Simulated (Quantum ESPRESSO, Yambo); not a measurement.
# Quasiparticle gap of BP (honeycomb monolayer) in Yambo, part 2 of 2

Wanted: ground state, empty states, screening and self-energy for BP (honeycomb monolayer).

Quantum ESPRESSO 7.5 and Yambo 5.3.0; PBE and many-body steps on it, plane waves. Known limits of the many-body steps: not at the basis limit.

So far. Step 3 (Bands along the symmetry lines): The gap is 0.899 eV, as in the run before at this level. Step 4 (Empty states on the mesh, 12×12×1 mesh, 170 bands): On this mesh the gap is 0.899 eV.

## 5. Conversion and set-up

This step: Yambo 5.3.0; conversion and set-up on PBE, plane waves, norm-conserving pseudopotentials.

The states are converted to the many-body program's format and the q mesh is built.

Started as:

```
$ (cd o/x.save; p2y > p2y.log; mv SAVE ../..); yambo > setup.log
```

What it wrote:

```text
 Yambo, version 5.3.0

 [02] CORE Variables Setup
 =========================

  [02.01] Unit cells
  ==================

  Cell kind             :  HCP
  Atoms in the cell     :  B  P
  number of B  atoms    :  1
  number of P  atoms    :  1

  List of atomic masses
  Mass of B     :  10.81000
  Mass of P     :  30.97400

  List of atomic coordinates    : [cc]
  B1       : -0.30358E-09   3.5055       13.228      order 1
  P1       :   3.03583   1.75274  13.22808  order 2

  Alat factors          :   6.07166   5.25821  26.45617 [a.u.]
  Direct lattice volume :  844.6423 [a.u.]
  Direct lattice vectors:  A[ 1 ]  A[ 2 ]  A[ 3 ]
   A[ 1 ]:  1.000000 -0.000000  0.000000  [iru]
   6.071663 -0.000000  0.000000  [cc]
   A[ 2 ]: -0.500000  1.000000  0.000000  [iru]
  -3.035831  5.258214  0.000000  [cc]
   A[ 3 ]:  0.000000  0.000000  1.000000  [iru]
    0.00000   0.00000  26.45617  [cc]

  Recip. lattice volume :  0.293675 [a.u.]
  Recip. lattice vectors:  B[ 1 ]  B[ 2 ]  B[ 3 ]
   B[ 1 ]:  1.000000  0.500000  0.000000  [iku]
   1.034838  0.597464 -0.000000  [cc]
   B[ 2 ]:  0.000000  1.000000  0.000000  [iku]
   0.000000  1.194928 -0.000000  [cc]
   B[ 3 ]:  0.000000  0.000000  1.000000  [iku]
  -0.000000 -0.000000  0.237494  [cc]

  [02.02] Symmetries
  ==================

  Inversion symmetry    : yes
  Spatial inversion     : no
  Inversion index       :  13
  K-space Time-reversal : yes
  Magnetic symmetries   : no
  Time-reversal derived K-space symmetries:  13  24
  Group table correct   : yes
  Symmetries units      :  [cc]

   [S  1]:   1.0000       0.0000       0.0000     -0.65243E-17   1.0000       0.0000       0.0000       0.0000       1.0000
   [S  2]:  -1.0000       0.0000       0.0000      0.65243E-17   1.0000       0.0000       0.0000       0.0000      -1.0000
   [S  3]: -0.500000  0.866025  0.000000 -0.866025 -0.500000  0.000000  0.000000  0.000000  1.000000
[...]
[S  9]: -0.500000 -0.866025  0.000000  0.866025 -0.500000  0.000000  0.000000  0.000000 -1.000000
   [S 10]: -0.500000  0.866025  0.000000 -0.866025 -0.500000  0.000000  0.000000  0.000000 -1.000000
     [... 12 further rows ...]
   [S*23]: -0.500000 -0.866025 -0.000000 -0.866025  0.500000 -0.000000 -0.000000 -0.000000 -1.000000
   [S*24]: -0.500000  0.866025 -0.000000  0.866025  0.500000 -0.000000 -0.000000 -0.000000 -1.000000

  [02.03] Reciprocal space
  ========================

  nG shells         :  3110
  nG charge         :   63979
  nG WFs            :  10039
  nC WFs            :   8046
  G-vecs. in first 80 shells:  [ Number ]
     1    3    5    7    9   11   17   29   41
    53   55   67   69   81   93   95  107  113
   125  137  139  151  163  175  177  189  195
[...]
787   799   801   825   837   849   861   873
  ...
  Shell energy in first 80 shells:  [ mHa ]
[...]
K [13]         [rlu]:  0.166667  0.166667  0.000000
[...]
K [14]         [rlu]:  0.166667  0.250000  0.000000
         WF components:   8020
  [... 4 further k-points ...]
  K [19]         [rlu]:  0.333333  0.333333  0.000000
         WF components:   8046

  [02.05] Energies & Occupations
  ==============================

  [X] === General ===
  [X] Electronic Temperature                        :  0.000000  0.000000 [eV K]
  [X] Bosonic    Temperature                        :  0.000000  0.000000 [eV K]
  [X] Finite Temperature mode                       : no
  [X] El. density                                   :  0.63917E+23 [cm-3]
  [X] Fermi Level                                   : -2.490659 [eV]

  [X] === Gaps and Widths ===
  [X] Conduction Band Min                           :  0.898579 [eV]
  [X] Valence Band Max                              :  0.000000 [eV]
  [X] Filled Bands                                  :   4
  [X] Empty Bands                                   :    5  170
  [X] Direct Gap                                    :  0.898579 [eV]
  [X] Direct Gap localized at k                     :  19
  [X] Indirect Gap                                  :  0.898579 [eV]
  [X] Indirect Gap between kpts                     :  19  19
  [X] Last valence band width                       :  2.917401 [eV]
  [X] 1st conduction band width                     :  3.651641 [eV]

  E @ K [ 1]:  [eV]
  -13.68553  -4.13792  -1.66563  -1.66563   3.75799   4.65617   4.65617   5.07502
  occ @ K [ 1]
[...]
E @ K [ 2]:  [eV]
[...]
occ @ K [ 2]
[...]
E @ K [ 3]:  [eV]
[...]
occ @ K [ 3]
[...]
E @ K [ 8]:  [eV]
[...]
occ @ K [ 8]
[...]
E @ K [ 9]:  [eV]
[...]
occ @ K [ 9]
[...]
E @ K [10]:  [eV]
[...]
occ @ K [10]
[...]
E @ K [11]:  [eV]
[...]
occ @ K [11]
[...]
E @ K [12]:  [eV]
[...]
occ @ K [12]
[...]
E @ K [13]:  [eV]
[...]
occ @ K [13]
[...]
E @ K [14]:  [eV]
[...]
occ @ K [14]
[...]
[... 4 further k-points ...]
  E @ K [19]:  [eV]
  -10.26454  -7.90816  -6.26479   0.00000   0.89858   6.39671   7.27234   8.46025
  occ @ K [19]
   2.000000  2.000000  2.000000  2.000000  0.000000  0.000000  0.000000  0.000000

 [03] Transferred momenta grid and indexing
 ==========================================

 IBZ Q-points                                      :  19
 BZ  Q-points                                      :  144

 K/Q-points units:
 rlu = crystal or reduced units; cc = cartesian coordinates; iku = interal k-units

 Q [ 1]         [rlu]:  0.000000  0.000000  0.000000
 Q [ 2]         [rlu]: -0.62780E-18  0.83333E-01   0.0000
 Q [ 3]         [rlu]: -0.12556E-17  0.16667       0.0000
[...]
Q [ 8]         [rlu]:  0.083333  0.083333  0.000000
 Q [ 9]         [rlu]:  0.083333  0.166667  0.000000
 Q [10]         [rlu]:  0.083333  0.250000  0.000000
     [... 7 further rows ...]
 Q [18]         [rlu]:  0.250000  0.333333  0.000000
 Q [19]         [rlu]:  0.333333  0.333333  0.000000

  [03.01] X indexes
  =================

   [03.01.01] Sigma indexes
   ========================

 [06] Game Over & Game summary
```

Hardware: 1 MPI rank of Arm Neoverse V1, shared host.

## 6. Screening and self-energy, 12×12×1 mesh, 170 bands, screening to 163.3 eV

Now the one-shot GW correction: screening in the RPA, then the self-energy of the levels asked for.

This step: G0W0 on PBE, plane waves, norm-conserving pseudopotentials.

The input, gw3.in:

```
HF_and_locXC
gw0
dyson
ppa
em1d
rim_cut
rim_w
RandQpts= 3000000
RandGvec= 100 RL
CUTGeo= "slab z"
RandGvecW= 9 RL
EXXRLvcs= 68 Ry
VXCRLvcs= 272 Ry
Chimod= "HARTREE"
% BndsRnXp
 1 | 170 |
%
NGsBlkXp= 12 Ry
% LongDrXp
 1 | 1 | 0 |
%
% GbndRnge
 1 | 170 |
%
DysSolver= "n"
ExtendOut
PPAPntXp= 27.21138 eV
% QPkrange
 19 | 19 | 3 | 6 |
 1 | 1 | 3 | 6 |
%
```

Started as:

```
$ OMP_NUM_THREADS=1 mpirun -n 4 yambo -F gw3.in -J gw3 -C gw3 > gw3.log
```

What it wrote:

```text
 Yambo, version 5.3.0

 [02] CORE Variables Setup
 =========================

  [... cell, symmetries and grids as in the set-up ...]

  [02.05] Energies & Occupations
  ==============================

  [X] === General ===
  [X] Electronic Temperature                        :  0.000000  0.000000 [eV K]
  [X] Bosonic    Temperature                        :  0.000000  0.000000 [eV K]
  [X] Finite Temperature mode                       : no
  [X] El. density                                   :  0.63917E+23 [cm-3]
  [X] Fermi Level                                   : -2.490659 [eV]

  [X] === Gaps and Widths ===
  [X] Conduction Band Min                           :  0.898579 [eV]
  [X] Valence Band Max                              :  0.000000 [eV]
  [X] Filled Bands                                  :   4
  [X] Empty Bands                                   :    5  170
  [X] Direct Gap                                    :  0.898579 [eV]
  [X] Direct Gap localized at k                     :  19
  [X] Indirect Gap                                  :  0.898579 [eV]
  [X] Indirect Gap between kpts                     :  19  19
  [X] Last valence band width                       :  2.917401 [eV]
  [X] 1st conduction band width                     :  3.651641 [eV]

 [03] Transferred momenta grid and indexing
 ==========================================

 IBZ Q-points                                      :  19
 BZ  Q-points                                      :  144

 K/Q-points units:
 rlu = crystal or reduced units; cc = cartesian coordinates; iku = interal k-units

 Q [ 1]         [rlu]:  0.000000  0.000000  0.000000
 Q [ 2]         [rlu]: -0.62780E-18  0.83333E-01   0.0000
 Q [ 3]         [rlu]: -0.12556E-17  0.16667       0.0000
 Q [ 4]         [rlu]: -0.18834E-17  0.25000       0.0000
 Q [ 5]         [rlu]: -0.25112E-17  0.33333       0.0000
 Q [ 6]         [rlu]: -0.31390E-17  0.41667       0.0000
 Q [ 7]         [rlu]:  0.37668E-17 -0.50000       0.0000
 Q [ 8]         [rlu]:  0.083333  0.083333  0.000000
 Q [ 9]         [rlu]:  0.083333  0.166667  0.000000
 Q [10]         [rlu]:  0.083333  0.250000  0.000000
     [... 7 further rows ...]
 Q [18]         [rlu]:  0.250000  0.333333  0.000000
 Q [19]         [rlu]:  0.333333  0.333333  0.000000

 [04] Coloumb potential Random Integration (RIM)
 ===============================================

 Performing RIM of v_slab

  [04.01] RIM initialization
  ==========================

  * Diagonal components only detected *

  8 x (sBL volume)        :  0.016315 [a.u.]
  sBZ random points       :  3000000
  Points outside the sBZ  :  24001124
  RL volume               :  0.293675 [a.u.]
  Integrated volume       :  0.293661 [a.u.]

  [04.02] RIM integrals
  =====================

  Gamma point sphere radius             :  0.023381 [a.u.]
  Points outside the sphere             :  2398760
  [Int_sBZ(q=0) 1/q^2]*(Vol_sBZ)^(-1/3) =:  6.912708
                                 should be <:  7.795600

  Summary of Coulomb integrals for non-metallic bands |Q|[au] RIM/Bare

  Q [1] 0.100000E-4 0.886745 * Q [2] 0.099577 0.785437
  Q [8] 0.172473 0.925976 * Q [3] 0.199155 0.951578
  Q [9] 0.263457 0.985185 * Q [4] 0.298732 0.993833
  Q [13] 0.344946 0.999913 * Q [10] 0.359031 1.000986
  Q [5] 0.398309 1.002882 * Q [14] 0.434047 1.003669
  Q [11] 0.456321 1.003866 * Q [6] 0.497887 1.003917
  Q [17] 0.517419 1.003867 * Q [15] 0.526914 1.003811
  Q [12] 0.554423 1.003640 * Q [7] 0.597464 1.003522
  Q [18] 0.605705 1.003277 * Q [16] 0.621860 1.003148
  Q [19] 0.689892 1.002667
  Non-periodic chartesian directions : none
  Optical renormalization            :  26.45617 [au]
  Polarizability dimension           : length

 [05] Coloumb potential CutOffslab
 =================================

 Cut directionsZ
 Slab Cutoff:Z
 Symmetry test passed : yes

 [06] Dipoles
 ============

  [06.01] Setup: observables and procedures
  =========================================

 [07] Dynamic Dielectric Matrix (PPA)
 ====================================

 [WR./gw3//ndb.pp]---------------------------------------------------------------
  Brillouin Zone Q/K grids (IBZ/BZ)                :   19  144   19  144
  RL vectors                                       :  10053 [WF]
  Coulomb cutoff potential                         : slab z
  Electronic Temperature                           :  0.000000 [K]
  Bosonic    Temperature                           :  0.000000 [K]
  PPA    diel. fun.  energies                      : Perdew, Burke & Ernzerhof(X)+Perdew, Burke & Ernzerhof(C)
  wavefunctions                                    : Perdew, Burke & Ernzerhof(X)+Perdew, Burke & Ernzerhof(C)
  Global Gauge                                     : length
  X matrix size                                    :   611
  X band range                                     :    1  170
  X e/h energy range                               : -1.000000 -1.000000 [eV]
  X Time ordering                                  : R
  X Hxc Kernel                                     : HARTREE
  X Drude frequency                                :  0.000000  0.000000
  X poles                                          :  100.0000 [o/o]
  RL vectors in the sum                            :  10053
  [r,Vnl] included                                 : yes
  Field direction                                  :  0.707107E-5  0.707107E-5   0.00000
  BZ energy Double Grid                            : no
  BZ energy DbGd points                            : 0
  BZ Q point size factor                           : -1.000000
  X Optical Averaged directions                    : none

 [08] Local Exchange-Correlation + Non-Local Fock
 ================================================

 [VXC] Plane waves :   63979
 [EXS] Plane waves :   7923

 QP @ state[ 1 ] K range:  1  1
 QP @ state[ 1 ] b range:   3   6
 QP @ state[ 2 ] K range:  19  19
 QP @ state[ 2 ] b range:   3   6

 [xc] Functional : Perdew, Burke & Ernzerhof(X)+Perdew, Burke & Ernzerhof(C)
 [xc] LIBXC used to calculate xc functional
  PP Number of Atomic Species                      :  2
  NLCC RL compoments                               :   63979
  PP Number of Atomic Species                      :  2
  NLCC RL compoments                               :   63979

 [xc] E_xc :  -2.750762 [Ha]
      E_xc :  -5.501523 [Ry]

  Local XC kind (lXC) : Perdew, Burke & Ernzerhof(X)+Perdew, Burke & Ernzerhof(C)
  Non-Local XC kind (nlXC) : Hartree-Fock

  Corrections @ K [1] :  [eV]
 <3|nlXC|3> = -16.23046 -0.25898E-18 <3|lXC|3> = -13.53985 -0.18882E-15
 <4|nlXC|4> = -16.23046  0.63524E-17 <4|lXC|4> = -13.53985 -0.49479E-31
 <5|nlXC|5> = -1.494400 -0.82704E-18 <5|lXC|5> = -4.000460  0.94408E-16
 <6|nlXC|6> = -6.549981  0.20075E-17 <6|lXC|6> = -11.86833  0.18882E-15

  Corrections @ K [19] :  [eV]
 <3|nlXC|3> = -16.45009 -0.11291E-16 <3|lXC|3> = -12.01368  0.27099E-30
 <4|nlXC|4> = -11.73466  0.39986E-17 <4|lXC|4> = -10.93654  0.35403E-16
 <5|nlXC|5> = -7.450331 -0.11739E-17 <5|lXC|5> = -10.58602  0.47204E-16
 <6|nlXC|6> = -3.305105  0.33346E-18 <6|lXC|6> = -7.644392 -0.94408E-16

  [08.01] Hartree-Fock occupations report
  =======================================

  [Hartree-Fock] === General ===
  [Hartree-Fock] Electronic Temperature             :  0.000000  0.000000 [eV K]
  [Hartree-Fock] Bosonic    Temperature             :  0.000000  0.000000 [eV K]
  [Hartree-Fock] Finite Temperature mode            : no
  [Hartree-Fock] El. density                        :  0.63917E+23 [cm-3]
  [Hartree-Fock] Fermi Level                        : -2.490659 [eV]

  [Hartree-Fock] === Gaps and Widths ===
  [Hartree-Fock] Conduction Band Min                :  1.352790 [eV]
  [Hartree-Fock] Valence Band Max                   : -0.491525 [eV]
  [Hartree-Fock] Filled Bands                       :   4
  [Hartree-Fock] Empty Bands                        :    5  170
  [Hartree-Fock] Direct Gap                         :  1.844315 [eV]
  [Hartree-Fock] Direct Gap localized at k          :  18
  [Hartree-Fock] Indirect Gap                       :  1.844315 [eV]
  [Hartree-Fock] Indirect Gap between kpts          :  18  18
  [Hartree-Fock] Last valence band width            :  3.864710 [eV]
  [Hartree-Fock] 1st conduction band width          :  4.911260 [eV]

 [09] Dyson equation: Newton solver
 ==================================

  [09.01] RIM-W interpolation
  ===========================

  [WARNING] RIM-W works only for 2D semiconductors with slab cutoff
  Found compatible q grid: 2D
  q_min[ 1 ]:  0.83333E-01  0.73391E-12   0.0000     [rlu]
   0.083333  0.041667  0.000000 [iku]
  q_min[ 2 ]:  0.62780E-18  0.83333E-01   0.0000     [rlu]
   0.62780E-18  0.83333E-01   0.0000     [iku]
  G-vectors :   9
  G-vectors loaded:   63
  Number of interpolated frequencies:  2

  Evaluating coefficients q = 0
  Evaluating coefficients q = 0

  [09.02] RIM-W integrals
  =======================

  8 x (sBL volume)        :  0.016315 [a.u.]
  sBZ random points       :  3000000
  Points outside the sBZ  :  24001124
  RL volume               :  0.293675 [a.u.]
  Integrated volume       :  0.293661 [a.u.]

  [09.03] RIM integrals
  =====================

  Comparison between head Wc = W - v averages: < Wc > [au] RIM-W/RIM

   < -Wc [Q = 1] > 0.195049E-1 0.292396E-4 * < -Wc [Q = 2] > 0.004503 0.004434
   < -Wc [Q = 3] > 0.001052 0.001038 * < -Wc [Q = 4] > 0.385969E-3 0.382282E-3
   < -Wc [Q = 5] > 0.179959E-3 0.178807E-3 * < -Wc [Q = 6] > 0.974534E-4 0.970065E-4
   < -Wc [Q = 7] > 0.582664E-4 0.580566E-4 * < -Wc [Q = 8] > 0.001463 0.001439
   < -Wc [Q = 9] > 0.530065E-3 0.524074E-3 * < -Wc [Q = 10] > 0.237180E-3 0.235420E-3
   < -Wc [Q = 11] > 0.123988E-3 0.123364E-3 * < -Wc [Q = 12] > 0.721237E-4 0.718544E-4
   < -Wc [Q = 13] > 0.262623E-3 0.260433E-3 * < -Wc [Q = 14] > 0.141573E-3 0.140769E-3
   < -Wc [Q = 15] > 0.831542E-4 0.828315E-4 * < -Wc [Q = 16] > 0.522224E-4 0.520763E-4
   < -Wc [Q = 17] > 0.872572E-4 0.868872E-4 * < -Wc [Q = 18] > 0.562876E-4 0.561237E-4
   < -Wc [Q = 19] > 0.389238E-4 0.388426E-4

  Comparison between head Wc = W - v averages: < Wc > [au] RIM-W/RIM

   < -Wc [G = 1,G`=0] > 0.195049E-1 0.292396E-4 * < -Wc [G = 2,G`=0] >-0.776246E-3  0.00000
   < -Wc [G = 3,G`=0] >-0.776246E-3  0.00000 * < -Wc [G = 4,G`=0] > 0.320330E-4  0.00000
   < -Wc [G = 5,G`=0] > 0.320330E-4  0.00000 * < -Wc [G = 6,G`=0] >-0.131574E-4  0.00000
   < -Wc [G = 7,G`=0] >-0.131574E-4  0.00000 * < -Wc [G = 8,G`=0] >-0.212826E-5  0.00000
   < -Wc [G = 9,G`=0] >-0.212826E-5  0.00000

 [10] G0W0 (W PPA)
 =================

 [  GW  ] Bands range     :    1  170
 [GW/PPA] G damping       :  0.100000 [eV]

 QP @ state[ 1 ] K range:  1  1
 QP @ state[ 1 ] b range:   3   6
 QP @ state[ 2 ] K range:  19  19
 QP @ state[ 2 ] b range:   3   6

  Sc/G bands                                       :    1  170
  Sc/G damping                                     :  0.100000 ev
  Sc bands terminator                              : no
  Sx RL components                                 :   7923

  QP @ state[ 1 ] K range                          :  1  1
  QP @ state[ 1 ] b range                          :   3   6
  QP @ state[ 2 ] K range                          :  19  19
  QP @ state[ 2 ] b range                          :   3   6
  GF energies kind                                 : Perdew, Burke & Ernzerhof(X)+Perdew, Burke & Ernzerhof(C)
  GF WF`s kind                                     : Perdew, Burke & Ernzerhof(X)+Perdew, Burke & Ernzerhof(C)
  Xs energies kind                                 : Perdew, Burke & Ernzerhof(X)+Perdew, Burke & Ernzerhof(C)
  Xs WF`s kind                                     : Perdew, Burke & Ernzerhof(X)+Perdew, Burke & Ernzerhof(C)

 [14] Game Over & Game summary
```

This step gave:

* G0W0 gap on the points computed: 1.912 eV
* starting gap on the mesh: 0.8986 eV
* k of the valence top: 0.3333, 0.3333, 0
* k of the conduction bottom: 0.3333, 0.3333, 0
* least direct G0W0 gap on the computed points: 1.912 eV
* Z at the valence top: 0.7315
* Z at the conduction bottom: 0.7330

The gap on the mesh goes from 0.90 eV to 1.91 eV, a correction of +1.01 eV.

Limits: finite bands, cutoff and mesh. v1 is the top filled band, c1 the lowest empty one. Levels before and after the correction, in eV, zero at the valence-band top of each column:

|  | conduction bottom | valence top |
| --- | --- | --- |
| Kohn-Sham | 0.90 | 0.00 |
| G0W0 | 1.91 | 0.00 |

|  | level | energy (eV) |
| --- | --- | --- |
| Kohn-Sham | (0.333 0.333 0) v2 | -6.265 |
| Kohn-Sham | (0.333 0.333 0) v1 | 0.000 |
| Kohn-Sham | (0.333 0.333 0) c1 | 0.899 |
| Kohn-Sham | (0.333 0.333 0) c2 | 6.397 |
| G0W0 | (0.333 0.333 0) v2 | -6.431 |
| G0W0 | (0.333 0.333 0) v1 | 0.000 |
| G0W0 | (0.333 0.333 0) c1 | 1.912 |
| G0W0 | (0.333 0.333 0) c2 | 7.364 |

## 7. Where the time went

Times are wall times on the hardware named with each run, good to a factor of about two.

| step | time | memory (GiB) |
| --- | --- | --- |
| ground state | 6.4 s | 0.33 |
| bands along the symmetry lines | 4.2 s | 0.27 |
| empty states on the mesh | 57 s | 0.68 |

## 8. Summary of results

```yaml
pbe_gap: 0.90 eV, direct
g0w0_gap_on_the_mesh: 1.91 eV
gw_settings: 12×12×1 mesh, 170 bands, screening to 163.3 eV, Godby-Needs plasmon pole
known_limits: not at the basis limit
```

G0W0 moves the gap on the mesh from 0.90 eV to 1.91 eV (+1.01 eV), with Z of 0.73 and 0.73 at the edges. Only 2 of the mesh's irreducible points were corrected, so a valley elsewhere could overtake. The dearest step here is «screening and self-energy». Bands and cutoff are finite, so the gap is not at the basis limit. The miss can reach some tenths of an eV and take either sign; the mesh is an error of its own. In the G0W0 run levels were corrected at 2 k points alone, so a gap called «on the mesh» is the least over those, and an edge elsewhere would be missed.

[Paths, hosts, dates, memory and timing lines, banners, echoed tables and standing remarks are left out of the program output.]

[Logs are printed without paths, hosts, clocks, repeated set-up lines and the standing remarks that a program may print on its own settings, such as how far it seeks lower states.]

[Runs of the session that timed out or met a known fault of the program may be left out.]

[Hosts, paths, dates, database ids (printed as entryN), source tags and the programs' standing remarks are cut or masked in the printed files.]
